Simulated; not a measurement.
## Quasiparticle gap of BeS (honeycomb bilayer)

Wanted: the gap of BeS (honeycomb bilayer) with a many-body correction, and the time that it takes.

Main program and level: unnamed code; PBEsol, then G0W0 on it, plane waves, PAW.

### 1. Set-up

The cell holds 4 atoms: 2 Be and 2 S. Cell: a = 3.425 Å, b = 3.425 Å, c = 30.200 Å, α = 90.0°, β = 90.0°, γ = 120.0°. Regions: layer 1 (BeS-hc), 2 atoms (1 Be and 1 S); layer 2 (BeS-hc), 2 atoms (1 Be and 1 S). Vacuum lies along c.

The structure was relaxed with PBEsol-D3(BJ). The runs that relaxed it are not among those shown. The default PAW set here is soft_2. Its files were made with PBE. The Coulomb interaction is cut off across the vacuum.

### 2. The PBEsol band structure

Levels along a band path and on the mesh show where this functional puts the band edges.

This step: DFT, PBEsol, plane waves, PAW.

Contents of input.yaml:

```yaml
crystal:
  lattice:
    - [3.4246351979, 0.0, 0.0]
    - [-1.712317599, 2.9658210801, 0.0]
    - [0.0, 0.0, 30.2]
  atoms:
    - { symbol: Be, position: [0.3333333333, 0.6666666667, 0.4425510562] }
    - { symbol: S, position: [0.6666666667, 0.3333333333, 0.4420772014] }
    - { symbol: Be, position: [0.3333333333, 0.6666666667, 0.5574489438] }
    - { symbol: S, position: [0.0, 0.0, 0.5579227986] }
  periodic: [true, true, false]
kpoints:
  mp_grid: { grid: [6, 6, 1] }
  band_path:
    path:
      - [0, 0, 0]
      - [0.5, 0, 0]
      - [0.3333333333333, 0.3333333333333, 0]
      - [0, 0, 0]
    npoints: 10
hamiltonian:
  xc: pbesol
scf:
  occupations: { method: fermi_dirac, width: 0.02 }
  n_extra_bands: 5
output:
  eigenvalues: true
  write_density: true
  write_potential: true
  elf: true
  volumetric_format: npy
```

On the command line:

```sh
dft run input.yaml --threads 4 --pin off --max-ram 17510MiB --backend cpu --events-out ev --progress --plain --runs-dir out
```

Numbers of over 12 decimals in the logs are rounded to 6 here.

The program printed:

```text
scf.n_extra_bands = 5 over 8 filled bands (N_el = 16.0): the run solves 13 bands
Engine: dft, aarch64-unknown-linux-gnu
Pseudopotentials: kind: paw
Pseudopotential: Be, paw, valence charge 2, recommended cutoff 420 eV (normal), Be.paw
Pseudopotential: S, paw, valence charge 6, recommended cutoff 420 eV (normal), S.paw
Functional definition: PBEsol
  exchange = pbesol_x
  correlation = pbesol_c
Crystal: 4 atoms, lattice volume = 306.737 Å³
Basis set: ecut = 420 eV, 6005 PW (Γ)
Bands: 13, of which v1, the nominal top of the filled ones, is band 8 counted from 1 (7 counted from 0)
Symmetry: 12 space group operations
Space group: P-3m1 (ITA 164), of the structure as read, at distance tolerance 6.7e-5 Å
k-points: 7 of 36
Non-local potential: Be, projectors of the file, l = 0: 2, l = 1: 2, l = 2: 1
Non-local potential: S, projectors of the file, l = 0: 2, l = 1: 2, l = 2: 2
PAW form: soft (Blöchl's): semilocal exchange-correlation on the pseudo side does not see the compensation charge
PAW frozen core: Be, regenerated for the run's functional, and the local potential with it (the file was generated under x = pbe(κ = 0.804, μ = 0.219515), c = pbe(β = 0.066725))
PAW frozen core: S, regenerated for the run's functional, and the local potential with it (the file was generated under x = pbe(κ = 0.804, μ = 0.219515), c = pbe(β = 0.066725))
PAW one-centre angular grid: Be, 110 points (default); XC on 64 Gauss nodes
PAW one-centre angular grid: S, 110 points (default); XC on 64 Gauss nodes
Initial density: superposition of atomic densities (neutral atoms: chi_scale 0, normalization atom), corrected by the library's trained network
Initial wavefunctions: pseudopotential atomic-orbital guess
Functional: x = pbesol(κ = 0.804, μ = 0.123457), c = pbesol(β = 0.046)
SCF iter   1: F=—  HF=-1953.759283 eV  |F-HF|=—  |Δ(HF+E_count)|=         —  Δρ=2.02e-3  dr2=3.48e-2  ethr=1.77e-3  ⟨swp⟩=15.3  Hψ=1047  notcnv=0
preconditioner: auto → none  [insulator: Δε(μ)=3.618 eV  Ē_g=10.676 eV  σ=0.020 eV  W_gap=1.00  n_scr=16 (ndim 8)  ℏωp=8.5 eV  f_vac=0.737  D(μ)=0.00/eV (n_scr^D=0)  ε∞_Penn≈1.6]
SCF iter   2: F=—  HF=-1953.750760 eV  |F-HF|=—  |Δ(HF+E_count)|=   8.52e-3  Δρ=8.17e-4  dr2=5.89e-3  ethr=2.18e-4  ⟨swp⟩=3.7  Hψ=267  notcnv=0  defer=7
SCF iter   3: F=—  HF=-1953.750080 eV  |F-HF|=—  |Δ(HF+E_count)|=   6.80e-4  Δρ=4.19e-4  dr2=1.96e-3  ethr=3.68e-5  ⟨swp⟩=3.0  Hψ=196  notcnv=0  defer=7
SCF iter   4: F=—  HF=-1953.749785 eV  |F-HF|=—  |Δ(HF+E_count)|=   2.95e-4  Δρ=1.71e-4  dr2=1.22e-4  ethr=1.23e-5  ⟨swp⟩=2.9  Hψ=166  notcnv=0  defer=7
SCF iter   5: F=—  HF=-1953.749888 eV  |F-HF|=—  |Δ(HF+E_count)|=   1.03e-4  Δρ=3.44e-5  dr2=3.32e-6  ethr=7.60e-7  ⟨swp⟩=3.0  Hψ=164  notcnv=0  defer=7
SCF iter   6: F=—  HF=-1953.749904 eV  |F-HF|=—  |Δ(HF+E_count)|=   1.53e-5  Δρ=6.27e-6  dr2=1.01e-7  ethr=2.08e-8  ⟨swp⟩=2.7  Hψ=179  notcnv=0  defer=7
SCF iter   7: F=-1953.749904 eV  HF=-1953.749904 eV  |F-HF|=1.20e-9  |Δ(HF+E_count)|=   2.40e-7  Δρ=7.04e-7  dr2=2.49e-9  ethr=6.25e-10  ⟨swp⟩=13.4  Hψ=578  notcnv=0
SCF 1 converged in 7 iterations: F = -1953.749904 eV  dr2 = 2.49e-9
  greatest PAW one-centre occupation: 0.846 electrons in one spin orbital (limit 2), on the S atom at site 3 (counted from 0), in its partial waves of l = 0
NSCF: frozen V_eff on 31 k-points
WARN: The output density's exchange-correlation potential varies sharply where the density is thin. Do not read a vacuum level from v_tot or v_xc, or from such a field of the output density. On a cell that repeats whose density bears no net charge and no dipole along the vacuum's axis use v_es (v_loc + v_h of the components); under efield.dipole_correction with no amplitude use v_es + v_field, which holds any externa [...]
SCF converged after 7 iterations
Free energy (F): -1953.749904 eV
Harris-Foulkes:  -1953.749904 eV  (|F-HF|=1.20e-9)
Internal energy: -1953.749904 eV  (E = F + TS)
E sigma→0 (E₀):  -1953.749904 eV
Fermi energy:    -4.688340 eV
--- Per-component energies (eV) ---
  E_band       = -175.420511
  E_kinetic    = 254.587730
  E_local      = -12760.814572  (includes V_loc(G=0)·N_el)
  E_nonlocal   = 66.555484
  E_hartree    = 6246.184054
  E_xc         = -230.618635
  E_vxc        = -215.150766  (∫ρ·V_xc dr)
  E_paw        = -1283.182732  (= ΣΔE_a)
  E_vpaw       = -12.963992  (= ΣTr[D̂ρ^β])
  E_aug_tail   = 0.000002  (compensation charges beyond the density's cutoff)
  E_ewald      = 5753.395805
  E_core_change = 0.142961  (= ΣΔE_core)
  E_smearing   = -0.000000  (= −TS)
  E_closure    = 0.000000  (closes the sum)
  Σ components = -1953.749904   (vs F -1953.749904, Δ=0.00e0)
--- Band table (eV; the first three rows and the last of 7) ---
  k-point 0: bands = [... 4 lower, -7.0268, -7.0268, -7.0254, -7.0254, -1.5295 (-1.5295°), -0.6110 (-0.6131°), 0.0382, 0.0382, ... 1 higher]
  k-point 1: bands = [... 4 lower, -8.2237, -7.6402, -7.5336, -7.4437, -1.0291 (-1.0291°), -0.5436 (-0.5436°), -0.1572 (-0.1586°), -0.0097, ... 1 higher]
  k-point 2: bands = [... 4 lower, -8.2588, -8.1337, -7.9603, -6.9678, -1.6117, -1.1072, -0.7558, -0.2946, ... 1 higher]
  k-point 6: bands = [... 4 lower, -10.4028, -10.0892, -6.5369, -6.5369, -2.8555, -1.0664, 1.4772, 1.4772, ... 1 higher]
  ° read free of the cell's end (the report's vacuum.weakly_bound_levels)
```

The job ended after 1.7 s (4 threads of Arm Neoverse V1, shared host; peak memory 0.48 GiB).

In the SCF lines HF is the Harris–Foulkes energy and dr2 the Hartree energy of the density residual, in eV; the loop may stop once dr2 is under the threshold and the program's other checks hold. Hψ counts applications of the Hamiltonian.

This step gave:

- filled bands: 8
- gap: 3.624 eV
- valence top at: k = (0.300, 0.300, 0.000)
- conduction bottom at: K
- least direct gap: 3.668 eV
- cell height: 30.20 Å
- thickness between outer atoms: 3.499 Å
- ionisation potential (top face): 6.480 eV
- electron affinity (top face): 2.856 eV

Over mesh and path the gap is 3.624 eV, from k = (0.300, 0.300, 0.000) to k = (0.333, 0.333, 0.000). The least direct gap found is 3.668 eV, at k = (0.350, 0.300, 0.000). On the 6×6×1 mesh alone the same run gives 3.681 eV, so that mesh misses an edge of PBEsol: 3.681 − 3.624 = +0.057 eV. The program's warnings for this run: xc potential rough in thin density.

The electronic bands at the labelled points (eV, zero at the top of the highest nominally filled band; v1 is the highest filled band, c1 the lowest empty one):

```csv
point,v4,v3,v2,v1,c1,c2,c3,c4
Γ,-0.55,-0.55,-0.55,-0.55,4.95,5.87,6.52,6.52
halfway,-2.02,-1.45,-1.33,-0.85,5.44,5.71,6.32,6.59
M,-2.07,-1.94,-0.52,-0.26,3.78,4.83,5.29,5.77
halfway,-2.87,-2.70,-0.36,-0.13,3.78,5.14,6.73,7.13
K,-3.92,-3.61,-0.06,-0.06,3.62,5.41,7.96,7.96
halfway,-1.95,-1.87,-1.78,-0.67,5.74,6.29,6.52,6.75
Γ,-0.55,-0.55,-0.55,-0.55,4.95,5.87,6.52,6.52
```

Valence density in the ca plane at fractional y = 0.667, with atoms of Be within 0.2 Å of it. It is the smooth field of the valence electrons, not physical close to the nuclei.

Ten even steps from '0' (0.00 e/Å³) to '9' (0.48 e/Å³), each cell a mean:
```
00000000000000000001479852101258974100000000
00000000000000000001479852101258974100000000
00000000000000000001369852101258963100000000
00000000000000000001357642000246753100000000
00000000000000000001245431000134542100000000
00000000000000000001121221000122121100000000
00000000000000000001233321000123332100000000
00000000000000000001256631000136652100000000
00000000000000000001368742101247863100000000
```
Columns run along c (16.0 Å, from fractional 0.18 to 0.71 of the cell), rows up along a (3.4 Å). Atoms in or near the plane, at fractional coordinates: Be at (0.44, 0.33), Be at (0.56, 0.33).

Electrostatic potential energy in the ca plane at fractional y = 0.667, with atoms of Be within 0.2 Å of it. With pseudopotentials it is smooth inside the atoms' cores, unlike the true potential.

Ten even steps from '0' (-33 eV) to '9' (0 eV), each cell a mean:
```
99999999999999999999987789999987789999999999
99999999999999999999977789999987779999999999
99999999999999999999987789999987789999999999
99999999999999999999876789999987678999999999
99999999999999999998730158999851037899999999
99999999999999999998600037999730006899999999
99999999999999999998610047999740016899999999
99999999999999999999863478999874368999999999
99999999999999999999887789999987788999999999
```
Columns run along c (16.0 Å, from fractional 0.18 to 0.71 of the cell; values clipped at the 3rd and 97th percentile), rows up along a (3.4 Å). Atoms in or near the plane, at fractional coordinates: Be at (0.44, 0.33), Be at (0.56, 0.33).

### 3. One-shot GW

G0W0 replaces the xc potential by a self-energy built once from the orbitals of the start. Levels are corrected in the window of bands that the input names, at points of the mesh.

This step: G0W0 on PBEsol, plane waves, PAW.

input.yaml, the sections that differ from step 2:

```yaml
kpoints:
  mp_grid: { grid: [6, 6, 1] }
scf:
  occupations: { method: fixed }
  convergence: { dr2_threshold: 1.0e-10 }
gw:
  n_empty_bands: 452
  ecut_chi: 75.0
  qp_bands: [v2, c2]
  qp_kpoints: band_edges
  screening: { model: contour_deformation }
# crystal, hamiltonian: as in step 2
# output: removed
```

The program printed:

```text
[...]
Crystal: 4 atoms, lattice volume = 306.737 Å³
Basis set: ecut = 420 eV, 6005 PW (Γ)
Bands: 12, of which v1, the nominal top of the filled ones, is band 8 counted from 1 (7 counted from 0)
Symmetry: 12 space group operations
[...]
k-points: 7 of 36
[...]
SCF iter   1: F=—  HF=-1953.759008 eV  |F-HF|=—  |Δ(HF+E_count)|=         —  Δρ=2.02e-3  dr2=3.52e-2  ethr=1.77e-3  ⟨swp⟩=7.1  Hψ=629  notcnv=0  defer=16
[...]
SCF iter   9: F=-1953.749904 eV  HF=-1953.749904 eV  |F-HF|=3.18e-12  |Δ(HF+E_count)|=  1.30e-10  Δρ=1.76e-8  dr2=1.29e-12  ethr=1.00e-12  ⟨swp⟩=31.1  Hψ=881  notcnv=0
the search or the solves at the SCF's close seem to have found levels that the self-consistency loop had missed (the run counts 1). By its estimate they hold under 1e-12 electrons; where the run keeps them, the occupations were computed again with them
SCF 1 converged in 9 iterations: F = -1953.749904 eV  dr2 = 1.29e-12
[...]
NSCF: frozen V_eff on 7 k-points
G₀W₀ screening: q 1/7
[... further progress lines ...]
SCF converged after 9 iterations
Free energy (F): -1953.749904 eV
[...]
Internal energy: -1953.749904 eV  (E = F + TS)
E sigma→0 (E₀):  -1953.749904 eV
Fermi energy:    -6.536840 eV
[...]
--- Band table (eV; the first three rows and the last of 7) ---
  k-point 0: bands = [... 4 lower, -7.0267, -7.0267, -7.0253, -7.0253, -1.5294 (-1.5294°), -0.6108, 0.0382, 0.0382]
  k-point 1: bands = [... 4 lower, -8.2236, -7.6401, -7.5335, -7.4436, -1.0290 (-1.0290°), -0.5435 (-0.5436°), -0.1571, -0.0096]
  k-point 2: bands = [... 4 lower, -8.2588, -8.1336, -7.9602, -6.9677, -1.6116, -1.1072, -0.7557, -0.2945]
  k-point 6: bands = [... 4 lower, -10.4027, -10.0892, -6.5368, -6.5368, -2.8555, -1.0663, 1.4773, 1.4773]
  ° read free of the cell's end (the report's vacuum.weakly_bound_levels)
--- G₀W₀: contour deformation, 6 samples at zero and on the imaginary axis and 2 off it, 36 q-points, 452 empty bands' worth ---
  eigenvalues of the whole cell's RPA ε∞ on this k-mesh (on a slab, of 1 + 4πα/V) = 1.1568, 1.8629, 1.8629; static W/v taken at q = 0 is 0.675449
  bands read: the sum over 460 bands ends inside a degenerate multiplet in 1 slot, whose members it reads at an even weight; the widest, k=0: bands 460 to 461 (counted from 1) at 1/2 each
  gw.qp_kpoints: band_edges: 6 of 7 stored k-points solved, in 1 pass; an edge of the gap read off the rows below is read off those points alone
    valence top: of the k-points left out ik 4 came nearest to being solved in a further pass, in band 8 (counted from 1, as in the quasiparticle table): it holds the edge there only if its correction is more favourable than any solved in that band by at least 0.579 eV; those differ by 0.065 eV
    conduction bottom: of the k-points left out ik 4 came nearest to being solved in a further pass, in band 10 (counted from 1, as in the quasiparticle table): it holds the edge there only if its correction is more favourable than any solved in that band by at least 2.197 eV; those differ by 0.738 eV
    ik  band        ε_KS         Σx   Σc(E_QP)       V_xc       Z   E_QP_lin       E_QP  E_QP is
     0     7     -7.0253   -18.6952     1.9966   -15.5285  0.7819    -8.2157    -8.1953  root
     0     8     -7.0253   -18.6952     1.9966   -15.5285  0.7819    -8.2157    -8.1953  root
     0     9     -1.5294    -3.8839    -2.7886    -7.3489  0.8404    -0.8472    -0.8530  root
     0    10     -0.6108    -2.2834    -1.8446    -4.5767  0.8772    -0.1599    -0.1621  root
     1     7     -7.5335   -18.4385     2.1209   -15.1138  0.7774    -8.7606    -8.7373  root
     1     8     -7.4436   -18.5292     2.0998   -15.2359  0.7781    -8.6597    -8.6371  root
     1     9     -1.0290    -4.3419    -3.0380    -8.2275  0.8295    -0.1716    -0.1815  root
     1    10     -0.5435    -5.5789    -3.5184   -10.2843  0.8105     0.6651     0.6434  root
     2     7     -7.9602   -15.9506     2.3157   -12.3393  0.7532    -9.3004    -9.2559  root
     2     8     -6.9677   -16.8675     2.0561   -13.5765  0.7655    -8.2325    -8.2026  root
     2     9     -1.6116    -5.4285    -3.5736   -10.0106  0.7986    -0.5868    -0.6033  root
     2    10     -1.1072    -5.5303    -3.6109   -10.2747  0.8054     0.0458     0.0262  root
     3     7     -7.0027   -16.9935     2.1019   -13.6398  0.7648    -8.2858    -8.2545  root
     3     8     -6.7409   -16.8051     1.9318   -13.6722  0.7686    -7.9686    -7.9421  root
     3     9     -2.7010    -4.9587    -3.2925    -9.1676  0.8072    -1.7733    -1.7846  root
     3    10     -1.6462    -4.3826    -3.5439    -8.9389  0.8056    -0.6179    -0.6339  root
     5     7     -7.1783   -16.5088     2.0691   -13.1904  0.7640    -8.4600    -8.4276  root
     5     8     -6.6045   -17.2230     1.9602   -14.0600  0.7689    -7.8333    -7.8073  root
     5     9     -2.3939    -4.9568    -3.4131    -9.3101  0.8023    -1.4408    -1.4537  root
     5    10     -1.1528    -4.3027    -3.6685    -8.9878  0.7983    -0.1178    -0.1363  root
     6     7     -6.5368   -17.3564     1.9572   -14.1964  0.7694    -7.7655    -7.7397  root
     6     8     -6.5368   -17.3564     1.9572   -14.1964  0.7694    -7.7655    -7.7397  root
     6     9     -2.8555    -4.2114    -3.4389    -8.5723  0.8057    -1.9217    -1.9335  root
     6    10     -1.0663    -4.0789    -3.8917    -9.0150  0.7903    -0.0004    -0.0220  root
```

Run time: 94 s. Hardware: 4 threads; peak memory 2.5 GiB; 6.1 min of CPU time.

Numbers from this step:

```yaml
bands_summed: 460
plane_waves_in_the_screening_matrix: 481
q_points_in_the_mesh: 36
g0w0_gap_over_the_corrected_points: 5.806 eV
k_of_the_valence_top: 0.3333, 0.3333, 0
k_of_the_conduction_bottom: 0.3333, 0.3333, 0
starting_gap_on_the_mesh: 3.681 eV
z_at_the_valence_top: 0.7694
z_at_the_conduction_bottom: 0.8057
least_direct_g0w0_gap_over_the_corrected_points: 5.806 eV
```

Over 6 of 7 irreducible mesh points the G0W0 gap is 5.806 eV, direct, at k = (0.333, 0.333, 0.000). The PBEsol gap of this run on the mesh is 3.681 eV. The two states that bound the G0W0 gap lie that far apart at the start, so the correction of the gap is 5.806 − 3.681 = +2.125 eV.

Labels follow the order of the start: v1 is the top filled band, c1 the lowest empty one; levels that stay degenerate share a row, the window can cut a multiplet, doubted levels are not marked in this list, bands outside the window were not corrected, and the list may be a part of the corrected levels. Levels before and after the correction, in eV, zero at the valence-band top of each column:

```csv
,conduction bottom,valence top
Kohn-Sham,3.68,0.00
G0W0,5.81,0.00
```

```csv
,level,occupation,energy (eV)
Kohn-Sham,(0.333 0.333 0) v2-v1,2,0.000
Kohn-Sham,(0.333 0.333 0) c1,0,3.681
Kohn-Sham,(0.333 0.333 0) c2,0,5.471
G0W0,(0.333 0.333 0) v2-v1,2,0.000
G0W0,(0.333 0.333 0) c1,0,5.806
G0W0,(0.333 0.333 0) c2,0,7.718
```

The parts of the quasiparticle energy for the two states that bound the G0W0 gap, in eV on the run's own scale (QP = start + Σx + Σc − Vxc, with Σc at the quasiparticle energy):

```csv
edge,k,band,start,Σx,Σc,Vxc,Z,QP
valence top,"(0.333, 0.333, 0.000)",7,−6.537,−17.356,1.957,−14.196,0.769,−7.740
conduction bottom,"(0.333, 0.333, 0.000)",9,−2.856,−4.211,−3.439,−8.572,0.806,−1.933
```

[end of part 1 of 2]

[Paths, hosts, dates, memory and timing lines, banners, echoed tables and standing remarks are left out of the program output.]

[Logs are printed without paths, hosts, clocks, repeated set-up lines and the standing remarks that a program may print on its own settings, such as how far it seeks lower states.]

[Runs of the session that timed out or met a known fault of the program may be left out.]

[Cells called generated may have been cut or substituted from an entry of the Crystallography Open Database or the Materials Project.]

[Hosts, paths, dates, database ids (printed as entryN), source tags and the programs' standing remarks are cut or masked in the printed files.]
